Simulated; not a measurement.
# Simulated STM of Nb(100)-c(2x2)-Cu surface alloy, part 2 of 3

Aim: Tersoff-Hamann images and vacuum spectra of Nb(100)-c(2x2)-Cu surface alloy.

Plane-wave DFT, PBE, built-in PAW (the session's first sound run).

So far, work function, upper face (eV): step 2 (relaxing the slab) 3.78.

**3. Band densities for the images**

This step: plane-wave DFT, PBE, built-in PAW; Tersoff-Hamann images.

In the Tersoff-Hamann model the current follows the density of the states between the Fermi level and the bias, at the tip's place. That density is a faint tail, so the mesh is dense, empty bands are added and converged tightly, and narrow windows give the spectrum.

input.yaml

```yaml
crystal:
  lattice:
    - [4.6669047558, 0.0, 0.0]
    - [0.0, 4.6669047558, 0.0]
    - [0.0, 0.0, 23.9]
  atoms:
    - { symbol: Nb, position: [0.0, 0.0, 0.3556485356] }
    - { symbol: Nb, position: [0.5, 0.5, 0.3556485356] }
    - { symbol: Nb, position: [0.0, 0.5, 0.4246861925] }
    - { symbol: Nb, position: [0.5, 0.0, 0.4246861925] }
    - { symbol: Nb, position: [0.0, 0.0, 0.495089458] }
    - { symbol: Nb, position: [0.5, 0.5, 0.4900808741] }
    - { symbol: Nb, position: [0.0, 0.5, 0.5639274638] }
    - { symbol: Nb, position: [0.5, 0.0, 0.5639274638] }
    - { symbol: Nb, position: [0.0, 0.0, 0.6232753208] }
    - { symbol: Cu, position: [0.5, 0.5, 0.61777495] }
kpoints:
  mp_grid: { grid: [14, 14, 1] }
hamiltonian:
  xc: pbe
scf:
  occupations: { method: fermi_dirac, width: 0.05 }
  convergence: { dr2_threshold: 1.0e-09 }
  n_extra_bands: 22
efield:
  axis: 3
  dipole_correction: true
  ramp_position: 0.97
  ramp_width: 0.06
output:
  band_densities:
    - { e_range: [-0.3, 0] }
    - { e_range: [-1.0, 0] }
    - { e_range: [-2.0, 0] }
    - { e_range: [0, 0.3] }
    - { e_range: [0, 1.0] }
    - { e_range: [0, 2.0] }
    - { e_range: [-2.0, -1.8] }
    - { e_range: [-1.8, -1.6] }
    - { e_range: [-1.6, -1.4] }
    - { e_range: [-1.4, -1.2] }
    - { e_range: [-1.2, -1.0] }
    - { e_range: [-1.0, -0.8] }
    - { e_range: [-0.8, -0.6] }
    - { e_range: [-0.6, -0.4] }
    - { e_range: [-0.4, -0.2] }
    - { e_range: [-0.2, 0.0] }
    - { e_range: [0.0, 0.2] }
    - { e_range: [0.2, 0.4] }
    - { e_range: [0.4, 0.6] }
    - { e_range: [0.6, 0.8] }
    - { e_range: [0.8, 1.0] }
    - { e_range: [1.0, 1.2] }
    - { e_range: [1.2, 1.4] }
    - { e_range: [1.4, 1.6] }
    - { e_range: [1.6, 1.8] }
    - { e_range: [1.8, 2.0] }
  band_residual_tolerance: 0.0001
  dos: { projected: true, e_range: [-5, 4] }
  write_potential: true
  write_density: true
  volumetric_format: npy
```

The run is started by

```
dft run input.yaml --threads 4 --pin off --max-ram 6144MiB --backend cpu --events-out ev --progress --plain --runs-dir out
```

Numbers of over 12 decimals in the logs are rounded to 6 here.

What it wrote:

```text
[...]
Crystal: 10 atoms, lattice volume = 520.542 Å³
Basis set: ecut = 420 eV, 10111 PW (Γ)
Bands: 90, of which v1, the nominal top of the filled ones, is band 68 counted from 1 (67 counted from 0)
Symmetry: 8 space group operations
[...]
k-points: 36 of 196
[...]
SCF iter   1: F=—  HF=-47589.562187 eV  |F-HF|=—  |Δ(HF+E_count)|=         —  Δρ=1.01e-2  dr2=1.24e1  ethr=1.77e-3  p=0.016 e·Å  D=5.61e-3 V/Å  ΔV_dip=-0.13 eV  dr2_dipole=4.36e0  V_vac-E_F(+/−)=3.94/4.07 eV  ⟨swp⟩=8.8  Hψ=14377  notcnv=0  defer=155
[...]
SCF iter  12: F=-47589.338051 eV  HF=-47589.338051 eV  |F-HF|=5.17e-10  |Δ(HF+E_count)|=   3.54e-9  Δρ=4.11e-7  dr2=8.26e-10  ethr=1.00e-12  p=-0.005 e·Å  D=-1.61e-3 V/Å  ΔV_dip=0.04 eV  dr2_dipole=2.84e-12  V_vac-E_F(+/−)=3.76/3.72 eV  ⟨swp⟩=16.7  Hψ=13761  notcnv=0
SCF 1 converged in 12 iterations: F = -47589.338051 eV  dr2 = 8.26e-10
[...]
SCF converged after 12 iterations
Free energy (F): -47589.338051 eV
[...]
Internal energy: -47589.217296 eV  (E = F + TS)
E sigma→0 (E₀):  -47589.277674 eV
Entropy (-TS):   -0.120755 eV (-12.075 meV/atom)
Fermi energy:    3.605500 eV
Dipole field:    D = -0.001614 V/Å  (p = -0.004644 e·Å, saw-weighted, corrected)
Work function:   Φ+ = 3.7584 eV   Φ− = 3.7198 eV
[...]
--- Band table (eV; the first three rows and the last of 36) ---
  k-point 0: bands = [... 64 lower, 3.6634, 3.7502, 3.7502, 3.8795, 3.8795, 4.1451, 4.1451, 4.1843, ... 18 higher]
  k-point 1: bands = [... 64 lower, 3.6034, 3.7374, 3.7717, 3.7839, 3.8502, 3.9898, 4.0742, 4.4212, ... 18 higher]
  k-point 2: bands = [... 64 lower, 3.4004, 3.5954, 3.6319, 3.7944, 3.8269, 3.8888, 3.9123, 4.4568, ... 18 higher]
  k-point 35: bands = [... 64 lower, 3.1460, 3.2551, 3.6612, 3.8100, 3.8100, 3.9103, 4.3562, 4.3562, ... 18 higher]
--- Band densities, each state counted as filled ---
  window                                       electrons  max residual (eV)  cut levels
  e_range: [-0.3, 0]                            3.469388             4.5e-6           0
  e_range: [-1, 0]                             13.377551             4.5e-6           0
  e_range: [-2, 0]                             27.030612             4.5e-6           0
  e_range: [0, 0.3]                             5.204082             1.8e-5           0
  e_range: [0, 1]                              12.061224             3.2e-5           0
  e_range: [0, 2]                              21.387755             3.2e-5           0
  e_range: [-2, -1.8]                           2.224490             2.0e-6           0
  e_range: [-1.8, -1.6]                         2.510204             2.4e-6           0
  e_range: [-1.6, -1.4]                         3.051020             3.0e-6           0
  e_range: [-1.4, -1.2]                         2.418367             2.9e-6           0
  e_range: [-1.2, -1]                           3.448980             3.0e-6           0
  e_range: [-1, -0.8]                           2.683673             3.1e-6           0
  e_range: [-0.8, -0.6]                         3.040816             3.1e-6           0
  e_range: [-0.6, -0.4]                         2.908163             2.9e-6           0
  e_range: [-0.4, -0.2]                         2.418367             3.1e-6           0
  e_range: [-0.2, 0]                            2.326531             4.5e-6           0
  e_range: [0, 0.2]                             3.530612             1.8e-5           0
  e_range: [0.2, 0.4]                           2.867347             2.1e-5           0
  e_range: [0.4, 0.6]                           2.132653             3.2e-5           0
  e_range: [0.6, 0.8]                           1.765306             2.6e-5           0
  e_range: [0.8, 1]                             1.765306             2.7e-5           0
  e_range: [1, 1.2]                             1.561224             2.8e-5           0
  e_range: [1.2, 1.4]                           1.255102             1.8e-5           0
  e_range: [1.4, 1.6]                           1.857143             2.4e-5           0
  e_range: [1.6, 1.8]                           2.153061             3.2e-5           0
  e_range: [1.8, 2]                             2.500000             3.1e-5           0
```

Wall time 2.2 min (4 threads of Arm Neoverse N1, shared host); peak memory 2.3 GiB; 8.4 min of CPU time.

Numbers from this step:

```yaml
energy_at_zero_smearing: -47589.2777 eV
work_function_upper_face: 3.758 eV
work_function_lower_face: 3.720 eV
dipole_along_the_normal: -0.004644 e·Å
decay_constant_at_minus_0p3_v: 1.117 Å⁻¹
decay_constant_at_minus_1_v: 1.147 Å⁻¹
decay_constant_at_minus_2_v: 1.145 Å⁻¹
decay_constant_at_plus_0p3_v: 1.079 Å⁻¹
decay_constant_at_plus_1_v: 0.9056 Å⁻¹
decay_constant_at_plus_2_v: 0.8038 Å⁻¹
step_between_the_vacuum_levels: 0.03858 eV
```

Tip height over the top atom over a1 and a2. Constant current at the density 6.700e-03 e/Å^3, sample bias +2 V.

Values in Å, 16 rows by 16 columns:
```
2.93 2.91 2.86 2.79 2.68 2.55 2.41 2.29 2.25 2.29 2.41 2.55 2.68 2.79 2.86 2.91
2.88 2.86 2.82 2.74 2.63 2.50 2.37 2.27 2.23 2.27 2.37 2.50 2.63 2.74 2.82 2.86
2.80 2.79 2.74 2.66 2.56 2.43 2.31 2.22 2.19 2.22 2.31 2.43 2.56 2.66 2.74 2.79
2.69 2.68 2.63 2.56 2.46 2.35 2.25 2.18 2.15 2.18 2.25 2.35 2.46 2.56 2.63 2.68
2.56 2.55 2.50 2.43 2.35 2.26 2.19 2.14 2.12 2.14 2.19 2.26 2.35 2.43 2.50 2.55
2.42 2.41 2.37 2.31 2.25 2.19 2.14 2.11 2.10 2.11 2.14 2.19 2.25 2.31 2.37 2.41
2.31 2.29 2.27 2.22 2.18 2.14 2.11 2.09 2.09 2.09 2.11 2.14 2.18 2.22 2.27 2.29
2.26 2.25 2.23 2.19 2.15 2.12 2.10 2.09 2.08 2.09 2.10 2.12 2.15 2.19 2.23 2.25
2.31 2.29 2.27 2.22 2.18 2.14 2.11 2.09 2.09 2.09 2.11 2.14 2.18 2.22 2.27 2.29
2.42 2.41 2.37 2.31 2.25 2.19 2.14 2.11 2.10 2.11 2.14 2.19 2.25 2.31 2.37 2.41
2.56 2.55 2.50 2.43 2.35 2.26 2.19 2.14 2.12 2.14 2.19 2.26 2.35 2.43 2.50 2.55
2.69 2.68 2.63 2.56 2.46 2.35 2.25 2.18 2.15 2.18 2.25 2.35 2.46 2.56 2.63 2.68
2.80 2.79 2.74 2.66 2.56 2.43 2.31 2.22 2.19 2.22 2.31 2.43 2.56 2.66 2.74 2.79
2.88 2.86 2.82 2.74 2.63 2.50 2.37 2.27 2.23 2.27 2.37 2.50 2.63 2.74 2.82 2.86
2.93 2.91 2.86 2.79 2.68 2.55 2.41 2.29 2.25 2.29 2.41 2.55 2.68 2.79 2.86 2.91
2.94 2.93 2.88 2.80 2.69 2.56 2.42 2.31 2.26 2.31 2.42 2.56 2.69 2.80 2.88 2.93
```
Columns: a1 from 0 to 0.938; rows upwards: a2 from 0 to 0.938.

Tip height over the top atom over a1 and a2. Constant current at the density 6.587e-04 e/Å^3, sample bias +2 V.

Ten even steps from '_' (3.69 Å) to '@' (4.24 Å):
```
@@@@@@%%##**++======++**##%%@@@@
@@@@%%%%##**++======++**##%%%%@@
%%%%%%##**++==------==++**##%%%%
######**++==--::::::--==++**####
******++==--::......::--==++****
++++++==--::....__....::--==++++
++====--::....______....::--====
======--::..__________..::--====
++====--::....______....::--====
++++++==--::....__....::--==++++
******++==--::......::--==++****
######**++==--::::::--==++**####
%%%%%%##**++==------==++**##%%%%
@@@@%%%%##**++======++**##%%%%@@
@@@@@@%%##**++======++**##%%@@@@
@@@@@@%%##**++++==++++**##%%@@@@
```
Columns: a1 from 0 to 0.938; rows upwards: a2 from 0 to 0.938.

Tip height over the top atom over a1 and a2. Constant current at the density 2.966e-04 e/Å^3, sample bias -0.3 V.

Values in Å, 16 rows by 16 columns:
```
2.35 2.36 2.39 2.42 2.44 2.44 2.45 2.45 2.45 2.45 2.45 2.44 2.44 2.42 2.39 2.36
2.38 2.39 2.41 2.43 2.45 2.46 2.47 2.48 2.48 2.48 2.47 2.46 2.45 2.43 2.41 2.39
2.41 2.42 2.43 2.45 2.47 2.49 2.51 2.52 2.52 2.52 2.51 2.49 2.47 2.45 2.43 2.42
2.43 2.44 2.45 2.47 2.50 2.52 2.55 2.56 2.57 2.56 2.55 2.52 2.50 2.47 2.45 2.44
2.44 2.44 2.46 2.49 2.52 2.56 2.59 2.61 2.62 2.61 2.59 2.56 2.52 2.49 2.46 2.44
2.44 2.45 2.47 2.51 2.55 2.59 2.62 2.65 2.65 2.65 2.62 2.59 2.55 2.51 2.47 2.45
2.44 2.45 2.48 2.52 2.56 2.61 2.65 2.67 2.68 2.67 2.65 2.61 2.56 2.52 2.48 2.45
2.44 2.45 2.48 2.52 2.57 2.62 2.65 2.68 2.69 2.68 2.65 2.62 2.57 2.52 2.48 2.45
2.44 2.45 2.48 2.52 2.56 2.61 2.65 2.67 2.68 2.67 2.65 2.61 2.56 2.52 2.48 2.45
2.44 2.45 2.47 2.51 2.55 2.59 2.62 2.65 2.65 2.65 2.62 2.59 2.55 2.51 2.47 2.45
2.44 2.44 2.46 2.49 2.52 2.56 2.59 2.61 2.62 2.61 2.59 2.56 2.52 2.49 2.46 2.44
2.43 2.44 2.45 2.47 2.50 2.52 2.55 2.56 2.57 2.56 2.55 2.52 2.50 2.47 2.45 2.44
2.41 2.42 2.43 2.45 2.47 2.49 2.51 2.52 2.52 2.52 2.51 2.49 2.47 2.45 2.43 2.42
2.38 2.39 2.41 2.43 2.45 2.46 2.47 2.48 2.48 2.48 2.47 2.46 2.45 2.43 2.41 2.39
2.35 2.36 2.39 2.42 2.44 2.44 2.45 2.45 2.45 2.45 2.45 2.44 2.44 2.42 2.39 2.36
2.33 2.35 2.38 2.41 2.43 2.44 2.44 2.44 2.44 2.44 2.44 2.44 2.43 2.41 2.38 2.35
```
Columns: a1 from 0 to 0.938; rows upwards: a2 from 0 to 0.938.

Tip height over the top atom over a1 and a2. Constant current at the density 1.770e-03 e/Å^3, sample bias -2 V.

Ten even steps from '_' (2.44 Å) to '@' (2.63 Å):
```
@@@@%%##++--::..__..::--++##%%@@
%%%%##**==--..______..--==**##%%
####**==--::..______..::--==**##
++++==--::..__________..::--==++
------::..______________..::----
::::....__________________....::
....__________......__________..
______________......____________
....__________......__________..
::::....__________________....::
------::..______________..::----
++++==--::..__________..::--==++
####**==--::..______..::--==**##
%%%%##**==--..______..--==**##%%
@@@@%%##++--::..__..::--++##%%@@
@@@@%%##++--::..__..::--++##%%@@
```
Columns: a1 from 0 to 0.938; rows upwards: a2 from 0 to 0.938.

Density over a1 and a2. Constant height 4 Å over the top atom, sample bias -2 V.

Values in units of 1e-5 e/Å³, 16 rows by 16 columns:
```
6.8 6.8 6.7 6.5 6.4 6.3 6.2 6.1 6.1 6.1 6.2 6.3 6.4 6.5 6.7 6.8
6.7 6.7 6.6 6.5 6.3 6.2 6.1 6.0 6.0 6.0 6.1 6.2 6.3 6.5 6.6 6.7
6.6 6.5 6.5 6.3 6.2 6.1 6.0 6.0 5.9 6.0 6.0 6.1 6.2 6.3 6.5 6.5
6.4 6.4 6.3 6.2 6.1 6.0 5.9 5.9 5.9 5.9 5.9 6.0 6.1 6.2 6.3 6.4
6.3 6.3 6.2 6.1 6.0 5.9 5.8 5.8 5.8 5.8 5.8 5.9 6.0 6.1 6.2 6.3
6.2 6.2 6.1 6.0 5.9 5.8 5.8 5.7 5.7 5.7 5.8 5.8 5.9 6.0 6.1 6.2
6.1 6.1 6.0 6.0 5.9 5.8 5.7 5.7 5.7 5.7 5.7 5.8 5.9 6.0 6.0 6.1
6.1 6.1 6.0 5.9 5.9 5.8 5.7 5.7 5.7 5.7 5.7 5.8 5.9 5.9 6.0 6.1
6.1 6.1 6.0 6.0 5.9 5.8 5.7 5.7 5.7 5.7 5.7 5.8 5.9 6.0 6.0 6.1
6.2 6.2 6.1 6.0 5.9 5.8 5.8 5.7 5.7 5.7 5.8 5.8 5.9 6.0 6.1 6.2
6.3 6.3 6.2 6.1 6.0 5.9 5.8 5.8 5.8 5.8 5.8 5.9 6.0 6.1 6.2 6.3
6.4 6.4 6.3 6.2 6.1 6.0 5.9 5.9 5.9 5.9 5.9 6.0 6.1 6.2 6.3 6.4
6.6 6.5 6.5 6.3 6.2 6.1 6.0 6.0 5.9 6.0 6.0 6.1 6.2 6.3 6.5 6.5
6.7 6.7 6.6 6.5 6.3 6.2 6.1 6.0 6.0 6.0 6.1 6.2 6.3 6.5 6.6 6.7
6.8 6.8 6.7 6.5 6.4 6.3 6.2 6.1 6.1 6.1 6.2 6.3 6.4 6.5 6.7 6.8
6.8 6.8 6.7 6.6 6.4 6.3 6.2 6.1 6.1 6.1 6.2 6.3 6.4 6.6 6.7 6.8
```
Columns: a1 from 0 to 0.938; rows upwards: a2 from 0 to 0.938.

The local density of states 4 A over the top atom by energy, zero at the Fermi level; values in e/(Å³ eV):

```tsv
energy (eV)	mean over the cell	over Cu (atom 10)	over Nb (atom 9)
-1.90	4.3e-6	5.1e-6	3.1e-6
-1.70	1.9e-5	2.0e-5	1.5e-5
-1.50	1.6e-5	1.3e-5	1.6e-5
-1.30	5.1e-5	5.2e-5	5.4e-5
-1.10	5.1e-5	4.9e-5	5.2e-5
-0.90	2.1e-5	1.4e-5	2.8e-5
-0.70	3.2e-5	1.8e-5	4.7e-5
-0.50	4.3e-5	2.7e-5	6.5e-5
-0.30	3.8e-5	3.5e-5	4.6e-5
-0.10	3.3e-5	5.0e-5	1.4e-5
0.10	4.4e-5	6.4e-5	2.9e-5
0.30	5.4e-5	8.1e-5	2.4e-5
0.50	6.7e-5	8.6e-5	4.9e-5
0.70	8.0e-5	1.0e-4	5.4e-5
0.90	3.4e-4	3.1e-4	3.8e-4
1.10	5.1e-4	4.6e-4	6.1e-4
1.30	4.2e-4	2.3e-4	6.7e-4
1.50	3.7e-4	2.1e-4	5.7e-4
1.70	0.00100	3.5e-4	0.00193
1.90	4.0e-4	2.1e-4	6.9e-4
```

States from 0 to 0.3 eV. Planar mean of the window's density against height over the top atom:

```tsv
height over the top atom (Å)	planar mean of the window's density (e/Å³)
1.50	0.00291
1.75	0.00173
2.00	0.00102
2.25	6.0e-4
2.50	3.6e-4
2.75	2.1e-4
3.00	1.2e-4
3.25	7.3e-5
3.50	4.3e-5
3.75	2.5e-5
4.00	1.5e-5
4.25	8.5e-6
4.50	4.9e-6
4.75	2.9e-6
5.00	1.7e-6
5.25	9.5e-7
5.50	5.5e-7
5.75	3.2e-7
6.00	1.8e-7
6.25	1.1e-7
6.50	6.3e-8
6.75	3.7e-8
7.00	2.2e-8
7.25	1.4e-8
```

Projected DOS per atom over height of the atomic layer and energy from the Fermi level. Layers: Nb2 Nb2 Nb2 Nb2 NbCu from below.

Values in states/eV, 22 rows by 5 columns, each cell a mean:
```
0.79 1.37 1.46 1.98 1.33
0.72 1.26 1.35 1.40 1.05
1.36 1.39 1.36 1.45 0.85
1.79 1.11 0.93 0.80 0.78
1.50 0.66 0.90 0.61 0.91
1.08 0.43 0.51 0.51 0.61
1.70 0.57 0.73 0.54 0.54
2.69 0.84 0.75 0.95 0.65
2.54 1.02 1.02 1.51 1.35
1.32 0.83 0.91 1.39 1.40
1.95 1.10 1.46 1.46 1.54
1.66 1.30 1.43 1.52 1.43
1.49 1.64 1.46 1.42 0.99
1.50 1.48 1.16 1.02 0.75
1.18 1.65 1.29 1.17 1.23
1.09 1.28 1.10 0.86 3.02
1.27 1.55 1.42 1.06 6.20
0.46 0.96 1.22 1.31 2.29
0.25 0.56 0.68 0.80 0.76
0.15 0.23 0.22 0.37 0.29
0.14 0.18 0.16 0.27 0.19
0.02 0.06 0.11 0.15 0.08
```
Columns: height of the atomic layer (Å) from 8.5 to 14.8 (not evenly spaced); rows upwards: energy from the Fermi level (eV) from -4.97 to 3.15.

Band density in the ca plane at fractional y = 0.500, with atoms of Nb and Cu within 0.2 Å of it.

Ten steps, logarithmic in the rise over the least value, from '0' (0.00 Å⁻³) to '9' (0.41 Å⁻³), each cell a mean:
```
00111112235543222345665322110000000000000000
00111122234443322345664322110000000000000000
00112233333233333345543222211000000000000000
01123445433223444444432223221000000000000000
01234566543223555533312564321000000000000000
01235665653212555422215997431100000000000000
01234666653212555433214786431000000000000000
01123555543223455444321233321000000000000000
01122334433223333344442222211000000000000000
00111222333333333345654322211000000000000000
00111112235544222345665322110000000000000000
00111111135543222345565322110000000000000000
```
Columns run along c (16.0 Å, from fractional 0.26 to 0.93 of the cell), rows up along a (4.7 Å). Atoms in or near the plane, at fractional coordinates: Nb at (0.36, 0.50), Nb at (0.42, 0.00), Nb at (0.49, 0.50), Nb at (0.56, 0.00), Cu at (0.62, 0.50).

Band density in the ca plane at fractional y = 0.500, with atoms of Nb and Cu within 0.2 Å of it.

Values in units of 1e-1 Å⁻³, 7 rows by 16 columns, each cell a mean:
```
0.1 0.2 0.3 0.9 1.3 0.4 0.6 1.9 0.7 0.2 0.1 0.0 0.0 0.0 0.0 0.0
0.1 0.2 0.5 0.5 0.7 0.6 0.7 0.9 0.4 0.2 0.1 0.0 0.0 0.0 0.0 0.0
0.1 0.6 1.5 1.0 0.5 1.5 1.1 0.3 1.4 0.7 0.1 0.0 0.0 0.0 0.0 0.0
0.1 0.9 2.0 1.4 0.4 1.6 1.0 0.2 6.3 2.1 0.1 0.0 0.0 0.0 0.0 0.0
0.1 0.5 1.2 0.8 0.5 1.2 1.0 0.4 0.5 0.4 0.1 0.0 0.0 0.0 0.0 0.0
0.1 0.2 0.4 0.6 0.8 0.5 0.6 1.3 0.5 0.2 0.1 0.0 0.0 0.0 0.0 0.0
0.1 0.2 0.3 0.9 1.3 0.3 0.7 1.9 0.8 0.2 0.1 0.0 0.0 0.0 0.0 0.0
```
Columns run along c (16.0 Å, from fractional 0.26 to 0.93 of the cell), rows up along a (4.7 Å). Atoms in or near the plane, at fractional coordinates: Nb at (0.36, 0.50), Nb at (0.42, 0.00), Nb at (0.49, 0.50), Nb at (0.56, 0.00), Cu at (0.62, 0.50).

Band density in the ca plane at fractional y = 0.500, with atoms of Nb and Cu within 0.2 Å of it.

Values in Å⁻³, 7 rows by 16 columns, each cell a mean:
```
0.0 0.0 0.1 0.2 0.3 0.1 0.1 0.3 0.1 0.0 0.0 0.0 0.0 0.0 0.0 0.0
0.0 0.0 0.1 0.2 0.2 0.1 0.1 0.1 0.1 0.0 0.0 0.0 0.0 0.0 0.0 0.0
0.0 0.1 0.4 0.2 0.1 0.3 0.2 0.0 0.3 0.2 0.0 0.0 0.0 0.0 0.0 0.0
0.0 0.1 0.4 0.2 0.1 0.3 0.2 0.0 1.5 0.5 0.0 0.0 0.0 0.0 0.0 0.0
0.0 0.1 0.3 0.2 0.1 0.3 0.2 0.1 0.1 0.1 0.0 0.0 0.0 0.0 0.0 0.0
0.0 0.0 0.1 0.2 0.2 0.1 0.1 0.2 0.1 0.0 0.0 0.0 0.0 0.0 0.0 0.0
0.0 0.0 0.1 0.2 0.3 0.1 0.1 0.4 0.2 0.0 0.0 0.0 0.0 0.0 0.0 0.0
```
Columns run along c (16.0 Å, from fractional 0.26 to 0.93 of the cell), rows up along a (4.7 Å). Atoms in or near the plane, at fractional coordinates: Nb at (0.36, 0.50), Nb at (0.42, 0.00), Nb at (0.49, 0.50), Nb at (0.56, 0.00), Cu at (0.62, 0.50).

By hand: a state at energy E under a flat barrier decays with κ = 0.512 √(barrier in eV) Å⁻¹. For the window at +0.3 V the mean barrier is 3.76 − (+0.15) = 3.61 eV, so κ = 0.97 Å⁻¹ for states at the zone centre; the fit gives 1.08 Å⁻¹. It is larger, as for states with momentum along the surface, which decay faster.

Over the biases and setpoints the corrugation runs from 0.080 to 0.86 Å.

(Part 2 of 3 ends here.)

[Logs are printed without paths, hosts, clocks, repeated set-up lines and the standing remarks that a program may print on its own settings, such as how far it seeks lower states.]

[Hosts, paths, dates, database ids (printed as entryN), source tags and the programs' standing remarks are cut or masked in the printed files.]
